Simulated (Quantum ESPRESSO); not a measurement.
# The valence band of H5C3 as photoemission sees it, part 3 of 15

Aim: the valence spectrum of H5C3 from He I to hard X-rays, and which orbitals make each feature.

Quantum ESPRESSO 7.5; DFT, LDA, plane waves, ultrasoft GBRV pseudopotentials, scalar-relativistic (the session's first sound run).

So far. Step 2 (The base run: self-consistent run): At this level the gap is 4.29 eV on the k-mesh of the self-consistent run, which can miss the band edges.

## Step 4: Projected DOS and spectra

projwfc.x splits the states by atom and shell, which the spectra need, since each shell has its own cross section.

projwfc.in reads:

```
&projwfc
  prefix = 'pes'
  outdir = './tmp'
  filpdos = 'pes'
  ngauss = 0
  degauss = 0.00735
  DeltaE = 0.05
  Emin = -33.77
  Emax = 14.23
/
```

The run is started by

```
$ OMP_NUM_THREADS=1 mpirun -n 4 projwfc.x -nk 4 -in projwfc.in > projwfc.out
```

What it wrote:

```text
[banner, memory and clock lines left out]
Program PROJWFC v.7.5 starts

          URL

     ./tmp/pes.save/

     IMPORTANT: XC functional enforced from input :
     Exchange-correlation= PZ
                           (   1   1   0   0   0   0   0)
     Any further DFT definition will be discarded
     Please, verify this is what you really want

     G-vector sticks info

     Gaussian broadening (read from input): ngauss,degauss=   0    0.007350

     Calling projwave ....

  Problem Sizes
  natomwfc =           68
  nbnd     =           74
  nkstot   =          196
  npwx     =         7312
  nkb      =          136

     Atomic states used for projection
     (read from pseudopotential files):

     state #   1: atom   1 (C  ), wfc  1 (l=0 m= 1)
     state #   2: atom   1 (C  ), wfc  2 (l=1 m= 1)
     state #   3: atom   1 (C  ), wfc  2 (l=1 m= 2)
     state #   4: atom   1 (C  ), wfc  2 (l=1 m= 3)
     state #   5: atom   2 (C  ), wfc  1 (l=0 m= 1)
     state #   6: atom   2 (C  ), wfc  2 (l=1 m= 1)
     state #   7: atom   2 (C  ), wfc  2 (l=1 m= 2)
     state #   8: atom   2 (C  ), wfc  2 (l=1 m= 3)
     state #   9: atom   3 (C  ), wfc  1 (l=0 m= 1)
     state #  10: atom   3 (C  ), wfc  2 (l=1 m= 1)
     state #  11: atom   3 (C  ), wfc  2 (l=1 m= 2)
     state #  12: atom   3 (C  ), wfc  2 (l=1 m= 3)
     state #  13: atom   4 (C  ), wfc  1 (l=0 m= 1)
     state #  14: atom   4 (C  ), wfc  2 (l=1 m= 1)
     state #  15: atom   4 (C  ), wfc  2 (l=1 m= 2)
     state #  16: atom   4 (C  ), wfc  2 (l=1 m= 3)
[...]
state #  41: atom  11 (C  ), wfc  1 (l=0 m= 1)
     state #  42: atom  11 (C  ), wfc  2 (l=1 m= 1)
     state #  43: atom  11 (C  ), wfc  2 (l=1 m= 2)
     state #  44: atom  11 (C  ), wfc  2 (l=1 m= 3)
     state #  45: atom  12 (C  ), wfc  1 (l=0 m= 1)
     state #  46: atom  12 (C  ), wfc  2 (l=1 m= 1)
     state #  47: atom  12 (C  ), wfc  2 (l=1 m= 2)
     state #  48: atom  12 (C  ), wfc  2 (l=1 m= 3)
     state #  49: atom  13 (H  ), wfc  1 (l=0 m= 1)
     state #  50: atom  14 (H  ), wfc  1 (l=0 m= 1)
     state #  51: atom  15 (H  ), wfc  1 (l=0 m= 1)
     state #  52: atom  16 (H  ), wfc  1 (l=0 m= 1)
     state #  53: atom  17 (H  ), wfc  1 (l=0 m= 1)
     state #  54: atom  18 (H  ), wfc  1 (l=0 m= 1)
     state #  55: atom  19 (H  ), wfc  1 (l=0 m= 1)
     state #  56: atom  20 (H  ), wfc  1 (l=0 m= 1)
     state #  57: atom  21 (H  ), wfc  1 (l=0 m= 1)
     state #  58: atom  22 (H  ), wfc  1 (l=0 m= 1)
     state #  59: atom  23 (H  ), wfc  1 (l=0 m= 1)
     state #  60: atom  24 (H  ), wfc  1 (l=0 m= 1)
     state #  61: atom  25 (H  ), wfc  1 (l=0 m= 1)
     state #  62: atom  26 (H  ), wfc  1 (l=0 m= 1)
     state #  63: atom  27 (H  ), wfc  1 (l=0 m= 1)
     state #  64: atom  28 (H  ), wfc  1 (l=0 m= 1)
     state #  65: atom  29 (H  ), wfc  1 (l=0 m= 1)
     state #  66: atom  30 (H  ), wfc  1 (l=0 m= 1)
     state #  67: atom  31 (H  ), wfc  1 (l=0 m= 1)
     state #  68: atom  32 (H  ), wfc  1 (l=0 m= 1)

 k =   0.0000000000  0.0000000000  0.0000000000
==== e(   1) =   -15.21282 eV ====
     psi = 0.063*[#   1]+0.063*[#   5]+0.062*[#   9]+0.062*[#  13]+0.056*[#  17]
          +0.056*[#  21]+0.055*[#  41]+0.055*[#  45]+0.051*[#  25]+0.051*[#  29]
          +0.051*[#  33]+0.051*[#  37]+0.012*[#  55]+0.012*[#  56]+0.012*[#  51]
          +0.012*[#  52]+0.011*[#  57]+0.011*[#  58]+0.011*[#  53]+0.011*[#  54]
          +0.011*[#  49]+0.011*[#  50]+0.010*[#  59]+0.010*[#  60]+0.010*[#  67]
          +0.010*[#  68]+0.009*[#  61]+0.009*[#  62]+0.009*[#  63]+0.009*[#  64]
          +0.009*[#  44]+0.009*[#  48]+0.008*[#  65]+0.008*[#  66]+0.007*[#   3]
          +0.007*[#   7]+0.007*[#  27]+0.007*[#  31]+0.006*[#  35]+0.006*[#  39]
          +0.006*[#  20]+0.006*[#  24]+0.004*[#  12]+0.004*[#  16]+0.003*[#  11]
          +0.003*[#  15]+0.003*[#  36]+0.003*[#  40]+0.002*[#  18]+0.002*[#  22]
          +0.002*[#  10]+0.002*[#  14]+0.001*[#   4]+0.001*[#   8]
    |psi|^2 = 0.987
==== e(   2) =   -14.99419 eV ====
     psi = 0.064*[#   9]+0.064*[#  13]+0.062*[#   1]+0.062*[#   5]+0.057*[#  17]
          +0.057*[#  21]+0.057*[#  41]+0.057*[#  45]+0.053*[#  25]+0.053*[#  29]
          +0.053*[#  33]+0.053*[#  37]+0.010*[#  44]+0.010*[#  48]+0.010*[#  53]
          +0.010*[#  54]+0.009*[#  49]+0.009*[#  50]+0.009*[#  59]+0.009*[#  60]
          +0.009*[#  55]+0.009*[#  56]+0.009*[#   3]+0.009*[#   7]+0.009*[#  51]
          +0.009*[#  52]+0.009*[#  67]+0.009*[#  68]+0.008*[#  27]+0.008*[#  31]
          +0.008*[#  57]+0.008*[#  58]+0.008*[#  63]+0.008*[#  64]+0.008*[#  65]
          +0.008*[#  66]+0.007*[#  61]+0.007*[#  62]+0.007*[#  35]+0.007*[#  39]
[...]
+0.003*[#  10]+0.003*[#  14]+0.002*[#   4]+0.002*[#   8]
    |psi|^2 = 0.990
==== e(   3) =   -12.54335 eV ====
     psi = 0.095*[#  25]+0.095*[#  29]+0.084*[#   1]+0.084*[#   5]+0.058*[#  33]
[...]
+0.001*[#  20]+0.001*[#  24]
    |psi|^2 = 0.990
==== e(   4) =   -12.48280 eV ====
     psi = 0.103*[#  25]+0.103*[#  29]+0.089*[#   1]+0.089*[#   5]+0.051*[#   9]
[...]
+0.001*[#  58]
    |psi|^2 = 0.992
==== e(   5) =   -12.46097 eV ====
     psi = 0.100*[#  41]+0.100*[#  45]+0.093*[#  17]+0.093*[#  21]+0.048*[#  33]
[...]
+0.002*[#  10]+0.002*[#  14]
    |psi|^2 = 0.990
==== e(   6) =   -12.39198 eV ====
     psi = 0.106*[#  41]+0.106*[#  45]+0.086*[#  17]+0.086*[#  21]+0.059*[#  33]
[...]
+0.001*[#  61]+0.001*[#  62]
    |psi|^2 = 0.991
==== e(   7) =    -9.46568 eV ====
     psi = 0.060*[#  25]+0.060*[#  29]+0.055*[#   1]+0.055*[#   5]+0.047*[#  43]
[...]
+0.004*[#  65]+0.004*[#  66]+0.004*[#   4]+0.004*[#   8]
    |psi|^2 = 0.985
==== e(   8) =    -9.45283 eV ====
     psi = 0.061*[#   1]+0.061*[#   5]+0.055*[#  25]+0.055*[#  29]+0.045*[#  43]
[...]
+0.004*[#  57]+0.004*[#  58]+0.003*[#   4]+0.003*[#   8]
    |psi|^2 = 0.984
==== e(   9) =    -9.04821 eV ====
     psi = 0.057*[#  17]+0.057*[#  21]+0.053*[#   9]+0.053*[#  13]+0.045*[#   4]
[...]
+0.002*[#  40]+0.001*[#  61]+0.001*[#  62]
    |psi|^2 = 0.984
==== e(  10) =    -8.93939 eV ====
     psi = 0.056*[#  17]+0.056*[#  21]+0.054*[#   9]+0.054*[#  13]+0.041*[#   4]
[...]
|psi|^2 = 0.984
==== e(  11) =    -7.24375 eV ====
     psi = 0.083*[#  44]+0.083*[#  48]+0.047*[#  67]+0.047*[#  68]+0.038*[#  20]
[...]
+0.002*[#   1]+0.002*[#   5]
    |psi|^2 = 0.974
==== e(  12) =    -7.10616 eV ====
[...]
+0.002*[#  24]+0.001*[#  53]+0.001*[#  54]
    |psi|^2 = 0.988
==== e(  15) =    -5.50963 eV ====
     psi = 0.036*[#  51]+0.036*[#  52]+0.034*[#  61]+0.034*[#  62]+0.032*[#  11]
[...]
+0.004*[#  28]+0.004*[#  32]+0.002*[#  55]+0.002*[#  56]
    |psi|^2 = 0.985
==== e(  16) =    -4.98795 eV ====
     psi = 0.053*[#  26]+0.053*[#  30]+0.036*[#   2]+0.036*[#   6]+0.036*[#  10]
[...]
+0.001*[#  19]+0.001*[#  23]
    |psi|^2 = 0.990
[...]
+0.001*[#  45]
[...]
+0.001*[#  35]+0.001*[#  39]
[...]
+0.001*[#  13]
[...]
+0.001*[#  45]+0.001*[#  46]+0.001*[#  27]+0.001*[#  31]
[...]
+0.001*[#  21]+0.001*[#  33]+0.001*[#  37]
[...]
+0.002*[#  58]+0.002*[#  43]+0.002*[#  47]
[...]
+0.002*[#  45]
[...]
+0.002*[#  63]+0.002*[#  64]+0.001*[#   1]+0.001*[#   5]
[...]
+0.003*[#  19]+0.003*[#  23]+0.001*[#   1]+0.001*[#   5]
[...]
+0.002*[#  35]+0.002*[#  39]+0.001*[#  19]+0.001*[#  23]
[...]
+0.001*[#   4]+0.001*[#   8]+0.001*[#  17]+0.001*[#  21]
[...]
+0.001*[#  48]
[...]
+0.002*[#  31]
[...]
+0.001*[#  42]+0.001*[#  46]
[...]
+0.001*[#  24]
[...]
+0.001*[#  31]+0.001*[#  44]+0.001*[#  48]
[...]
+0.002*[#  16]+0.002*[#  61]+0.002*[#  62]
[...]
+0.001*[#  12]+0.001*[#  16]+0.001*[#  67]+0.001*[#  68]
[...]
+0.002*[#  13]+0.001*[#  18]+0.001*[#  22]
[...]
+0.001*[#  11]+0.001*[#  12]+0.001*[#  15]+0.001*[#  16]
[...]
+0.001*[#  47]
[...]
+0.001*[#   2]+0.001*[#   6]+0.001*[#  34]+0.001*[#  38]
[...]
+0.001*[#  20]+0.001*[#  24]
[...]
+0.001*[#  22]+0.001*[#  27]+0.001*[#  31]
[...]
+0.001*[#  50]+0.001*[#  36]+0.001*[#  40]
[...]
+0.001*[#  26]+0.001*[#  30]
[...]
+0.001*[#  63]+0.001*[#  64]
[...]
+0.003*[#  15]+0.002*[#  28]+0.002*[#  32]
[...]
+0.001*[#   4]+0.001*[#   8]+0.001*[#   3]+0.001*[#   7]
[...]
+0.001*[#  49]+0.001*[#  50]+0.001*[#  35]+0.001*[#  39]
[...]
+0.001*[#  10]+0.001*[#  14]
[...]
+0.002*[#  48]
[...]
+0.002*[#  65]+0.002*[#  66]
[...]
+0.002*[#  15]+0.001*[#  25]+0.001*[#  29]
[...]
+0.001*[#  12]+0.001*[#  16]
[...]
+0.001*[#  31]
[...]
+0.001*[#  54]
[...]
+0.003*[#  32]+0.002*[#  42]+0.002*[#  46]
[...]
+0.001*[#  62]
[...]
+0.001*[#  47]
[...]
+0.001*[#  46]+0.001*[#  59]+0.001*[#  60]
[...]
+0.001*[#  64]+0.001*[#  65]+0.001*[#  66]
[...]
+0.002*[#  36]+0.002*[#  40]
[...]
+0.001*[#  34]+0.001*[#  38]
[...]
+0.002*[#  38]
[...]
+0.001*[#  19]+0.001*[#  23]
[...]
+0.001*[#  49]+0.001*[#  50]
[...]
+0.001*[#  61]+0.001*[#  62]
[...]
k =   0.0000000000  0.0000000000  0.1491952625
[...]
+0.001*[#  58]+0.001*[#  20]+0.001*[#  24]
[...]
+0.002*[#  10]+0.002*[#  14]
[...]
+0.001*[#  38]
[...]
+0.002*[#   8]+0.002*[#  34]+0.002*[#  38]
[...]
+0.001*[#  16]+0.001*[#  63]+0.001*[#  64]
[...]
+0.002*[#  23]
[...]
+0.001*[#  59]+0.001*[#  60]
[...]
+0.001*[#  21]+0.001*[#  65]+0.001*[#  66]
[...]
+0.002*[#  58]+0.002*[#  43]+0.002*[#  47]
[...]
+0.002*[#  41]+0.002*[#  45]+0.002*[#  53]+0.002*[#  54]
[...]
+0.001*[#  56]+0.001*[#   1]+0.001*[#   5]
[...]
+0.003*[#  19]+0.003*[#  23]+0.002*[#   1]+0.002*[#   5]
[...]
+0.002*[#  38]
[...]
+0.001*[#  37]
[...]
+0.001*[#  56]
[...]
+0.001*[#  22]
    |p
[... cut ...]
[...]
+0.001*[#  40]
[...]
+0.002*[#  62]+0.002*[#  18]+0.002*[#  22]
[...]
+0.001*[#  20]+0.001*[#  24]
[...]
+0.001*[#  53]+0.001*[#  54]+0.001*[#  57]+0.001*[#  58]
[...]
+0.001*[#  63]+0.001*[#  64]
[...]
+0.001*[#  40]
[...]
+0.001*[#  34]+0.001*[#  38]+0.001*[#   1]+0.001*[#   5]
[...]
+0.001*[#   1]+0.001*[#   5]+0.001*[#  17]+0.001*[#  21]
[...]
+0.001*[#  46]
[...]
+0.001*[#  25]+0.001*[#  29]+0.001*[#  34]+0.001*[#  38]
    |psi|^2 = 0.522
==== e(  56) =    10.74226 eV ====
     psi = 0.045*[#  18]+0.045*[#  22]+0.032*[#  57]+0.032*[#  58]+0.023*[#  27]
[...]
+0.002*[#   3]+0.002*[#   7]+0.002*[#  33]+0.002*[#  37]
    |psi|^2 = 0.581
==== e(  57) =    10.87060 eV ====
     psi = 0.031*[#  12]+0.031*[#  16]+0.024*[#  19]+0.024*[#  23]+0.018*[#   4]
[...]
+0.002*[#  32]+0.001*[#  11]+0.001*[#  15]
    |psi|^2 = 0.515
==== e(  58) =    11.85437 eV ====
     psi = 0.038*[#  18]+0.038*[#  22]+0.024*[#  11]+0.024*[#  15]+0.021*[#  61]
[...]
|psi|^2 = 0.637
==== e(  59) =    11.91381 eV ====
     psi = 0.056*[#  36]+0.056*[#  40]+0.033*[#  25]+0.033*[#  29]+0.025*[#  19]
[...]
+0.001*[#  14]
    |psi|^2 = 0.639
==== e(  60) =    12.03339 eV ====
     psi = 0.058*[#  49]+0.058*[#  50]+0.025*[#   2]+0.025*[#   6]+0.024*[#   3]
[...]
|psi|^2 = 0.602
==== e(  61) =    12.19476 eV ====
     psi = 0.050*[#  12]+0.050*[#  16]+0.046*[#   1]+0.046*[#   5]+0.041*[#  25]
[...]
+0.002*[#   2]+0.002*[#   6]+0.002*[#  49]+0.002*[#  50]
    |psi|^2 = 0.678
==== e(  62) =    12.37458 eV ====
     psi = 0.054*[#  36]+0.054*[#  40]+0.037*[#  25]+0.037*[#  29]+0.022*[#  27]
[...]
+0.010*[#   1]+0.010*[#   5]+0.010*[#  11]+0.010*[#  15]+0.009*[#  59]
          +0.009*[#  60]+0.008*[#  67]+0.008*[#  68]+0.007*[#   2]+0.007*[#   6]
          +0.006*[#  41]+0.006*[#  44]+0.006*[#  45]+0.006*[#  48]+0.005*[#  17]
          +0.005*[#  21]+0.005*[#  35]+0.005*[#  39]+0.005*[#   9]+0.005*[#  13]
          +0.002*[#  61]+0.002*[#  62]+0.001*[#   3]+0.001*[#   7]+0.001*[#  57]
          +0.001*[#  58]+0.001*[#  18]+0.001*[#  22]
    |psi|^2 = 0.614
==== e(  63) =    12.61759 eV ====
     psi = 0.041*[#  12]+0.041*[#  16]+0.029*[#   4]+0.029*[#   8]+0.026*[#  59]
          +0.026*[#  60]+0.022*[#  67]+0.022*[#  68]+0.019*[#   1]+0.019*[#   5]
          +0.015*[#  28]+0.015*[#  32]+0.015*[#   9]+0.015*[#  13]+0.013*[#  35]
          +0.013*[#  39]+0.011*[#  19]+0.011*[#  23]+0.011*[#  53]+0.011*[#  54]
```

Elapsed: 13 s, on 4 MPI ranks of Arm Neoverse V1, shared host.

This step gave:

* zero of energy: valence-band maximum
* gap from the DOS mesh: 4.289 eV
* share of occupied states in no projected shell: 0.0077 of the occupied states in the window

The DOS has structure finer than the step of the table below, so its rows give means over 1 eV, whole bins alone (the curve runs from -15.6 to 13.9 eV). Peaks (eV: height): total -15.2: 16, -12.6: 23.4, -3.8: 14.8, -2.0: 19.9; C 2p -6.6: 8.46, -4.4: 12.0, -3.8: 11.3, -2.0: 13.2; H 1s -12.7: 4.33, -6.7: 3.64, -5.1: 3.68, -2.0: 6.50; C 2s -15.2: 11.0, -12.6: 14.1, -9.5: 5.17, -9.0: 4.63.

DOS against E, zero at the valence-band maximum; means over each step; values in states/eV/cell:

```csv
E (eV),total,C 2p,H 1s,C 2s
-15,4.00,0.506,0.702,2.75
-14,0,0,0,0
-13,6.71,1.38,1.27,4.00
-12,1.28,0.266,0.226,0.776
-11,0,0,0,0
-10,2.04,0.831,0.460,0.716
-9,5.97,2.45,1.39,2.05
-8,0.00561,0.00367,0.00146,3.3e-4
-7,7.08,4.45,1.89,0.615
-6,1.24,0.793,0.347,0.0864
-5,8.57,5.82,2.24,0.426
-4,11.8,9.28,2.33,0.145
-3,3.29,2.31,0.927,0.0305
-2,11.7,7.74,3.89,0.0383
-1,0.901,0.718,0.179,0.00103
0,3.37,2.85,0.496,0.00557
1,0,0,0,0
2,0,0,0,0
3,0,0,0,0
4,0.591,0.361,0.130,0.0405
5,5.11,2.79,1.30,0.428
6,5.28,1.16,2.03,0.860
7,6.31,1.34,2.15,0.675
8,7.59,1.57,2.07,0.732
9,7.37,1.69,1.68,0.488
10,8.36,2.45,1.89,0.495
11,8.51,2.69,1.87,0.540
12,8.61,2.47,1.67,0.889
13,8.98,2.19,1.40,1.03
```

Sums over each group's atoms; a table of it gives point samples, which can step over narrow peaks. Table of DOS of the group by E, zero at the valence-band maximum; values in states/eV:

```csv
E (eV),C: C 2p,H: H 1s,C: C 2s
-15,0.871,1.18,4.68
-14,0,0,0
-13,0.333,0.341,0.965
-12,1.4e-5,1.1e-5,4.0e-5
-11,0,0,0
-10,5.8e-4,3.2e-4,5.0e-4
-9,3.94,2.27,3.25
-8,0,0,0
-7,4.33,1.83,0.631
-6,2.8e-4,1.1e-4,2.3e-5
-5,6.37,2.77,0.483
-4,7.34,1.93,0.138
-3,0.585,0.248,0.00657
-2,10.9,5.54,0.0652
-1,1.8e-4,3.2e-5,0
0,2.97,0.495,0.00653
1,0,0,0
2,0,0,0
3,0,0,0
4,0.00121,8.5e-4,4.0e-4
5,2.82,1.15,0.377
6,1.03,1.73,0.814
7,1.35,2.04,0.608
8,1.58,2.07,0.744
9,1.60,1.60,0.459
10,2.60,1.96,0.517
11,2.77,1.88,0.532
12,2.25,1.59,0.834
13,2.27,1.45,1.06
```

This run's widths, added to any smearing of the DOS itself: Gaussian 0.6 eV, Lorentzian 0.05 eV plus 0.05 an eV of depth. Intensity against binding energy, zero at the valence-band maximum; values in % of the maximum within 13 eV:

| binding energy (eV) | 21.2 eV | 40.8 eV | 1486.7 eV | 5950 eV | 8047.8 eV |
| --- | --- | --- | --- | --- | --- |
| -1 | 0.956 | 1.07 | 0.295 | 0.259 | 0.256 |
| 0 | 29.2 | 32.1 | 2.09 | 0.886 | 0.789 |
| 1 | 12.4 | 13.0 | 1.11 | 0.637 | 0.598 |
| 2 | 96.5 | 96.2 | 6.76 | 3.23 | 2.94 |
| 3 | 31.1 | 32.2 | 3.28 | 2.11 | 2.01 |
| 4 | 87.4 | 94.0 | 9.79 | 6.34 | 6.06 |
| 5 | 64.8 | 69.0 | 15.4 | 13.1 | 12.9 |
| 6 | 19.8 | 21.4 | 7.71 | 7.02 | 6.96 |
| 7 | 42.7 | 46.4 | 18.4 | 16.9 | 16.8 |
| 8 | 7.98 | 9.68 | 8.31 | 8.08 | 8.06 |
| 9 | 29.9 | 39.1 | 51.7 | 51.0 | 51.0 |
| 10 | 12.4 | 17.1 | 23.7 | 23.4 | 23.4 |
| 11 | 1.95 | 5.27 | 9.64 | 9.59 | 9.59 |
| 12 | - | 18.4 | 42.6 | 42.6 | 42.6 |
| 13 | - | 31.0 | 73.2 | 73.2 | 73.2 |
| 14 | - | 7.34 | 18.1 | 18.1 | 18.1 |
| 15 | - | 18.9 | 51.5 | 51.6 | 51.6 |

Maxima picked by a test of local sharpness, so broad peaks and shoulders can be missing; peaks within 0.45 eV of a curve's cut are left out. Valence peaks, by row:

```
photon energy (eV)  binding energy (eV)  height (% of the maximum within 13 eV)  main shell  its share (%)
              21.2                9.245                                   33.07        C 2p          59.39
              21.2                6.745                                   49.14        C 2p          71.81
              21.2                3.845                                   88.37        C 2p          80.18
              21.2                1.895                                     100        C 2p          70.81
              21.2               0.2949                                   41.03        C 2p          86.43
              40.8                15.09                                   19.51        C 2s          71.47
              40.8                12.64                                   42.28        C 2s          61.68
              40.8                9.245                                   43.41        C 2p          53.67
              40.8                6.745                                   53.24        C 2p          78.12
              40.8                3.895                                   94.27        C 2p          88.71
              40.8                1.895                                     100        C 2p          83.36
              40.8               0.2949                                   44.99        C 2p          92.81
              1487                15.09                                   53.32        C 2s          99.41
              1487                12.64                                     100        C 2s          99.11
              1487                9.245                                   58.11        C 2s           97.4
              1487                6.795                                    20.2        C 2s          87.51
              1487                5.145                                   16.34        C 2s          81.48
              1487                1.945                                   6.917        C 2p          58.73
              5950                15.09                                   53.44        C 2s          99.78
              5950                12.64                                     100        C 2s           99.7
              5950                9.245                                   57.39        C 2s           99.2
              5950                6.795                                   18.51        C 2s          96.06
              5950                5.195                                   14.37        C 2s           94.2
              8048                15.09                                   53.45        C 2s          99.82
              8048                12.64                                     100        C 2s          99.75
              8048                9.245                                   57.33        C 2s          99.35
              8048                6.795                                   18.37        C 2s          96.84
              8048                5.195                                    14.2        C 2s          95.33
```

(Continued in part 4 of 15.)

[Logs are printed without paths, hosts, clocks, repeated set-up lines and the standing remarks that a program may print on its own settings, such as how far it seeks lower states.]

[Hosts, paths, dates, database ids (printed as entryN), source tags and the programs' standing remarks are cut or masked in the printed files.]

[Maps of the electrostatic potential energy from the unnamed code leave out the sawtooth potential of an applied field or a dipole correction, so their vacuum need not be flat; work functions include it.]

[Peak lists hold at most the 14 tallest peaks of each spectrum; further lines can be left out.]
